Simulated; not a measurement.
# Calculated records

```xyz
3
Lattice="0.000 3.427 3.427 3.427 0.000 3.427 3.427 3.427 0.000" Properties=species:S:1:pos:R:3 pbc="T T T" subject="Lattice dynamics of Sn2Ge (model cell, started as antifluorite)" method="DFT PBEsol, scalar-relativistic, plane waves, PAW" program="unnamed code" settings_of_one_run="cutoff 420 eV, 12×12×12 k-mesh, 4×4×4 q-mesh, Methfessel-Paxton occupations, smearing width 0.2 eV" cost="4 runs, 22 min in all on 4 threads of Arm Neoverse V2, shared host (the runs of this entry)" notes="The structure was built from a prototype and need not be the compound’s stable phase. The program’s warnings: phonon interpolation lacks quadrupole term and vibrations at or below zero. With no gap, or one that is small against the smearing, the frequencies hang on the k mesh and the smearing, most of all near Kohn anomalies. Spin-orbit coupling is left out, which can matter for the heavy elements here. The starting cell was built on a prototype and not taken from a measurement, so the phase need not exist. These are harmonic frequencies at zero temperature: anharmonic shifts, linewidths and thermal expansion are left out." space_group_after_relaxation_within_0p01_a="Fm-3m" volume_per_atom="26.8 Å³" electronic_character="no gap on this mesh" highest_optical_mode_at_the_zone_centre_no_lo_to_term="127 cm⁻¹" lowest_optical_zone_centre_mode="84.7 cm⁻¹" lowest_mode_on_the_q_mesh_acoustic_modes_at_gamma_apart="-20.3 cm⁻¹" highest_frequency_on_the_path_or_at_a_solved_wavevector="134 cm⁻¹" imaginary_modes_on_the_4x4x4_q_mesh="yes"
Ge    0.000    0.000    0.000
Sn    1.713    1.713    1.713
Sn    5.140    5.140    5.140
```

[Logs are printed without paths, hosts, clocks, repeated set-up lines and the standing remarks that a program may print on its own settings, such as how far it seeks lower states.]

[Hosts, paths, dates, database ids (printed as entryN), source tags and the programs' standing remarks are cut or masked in the printed files.]
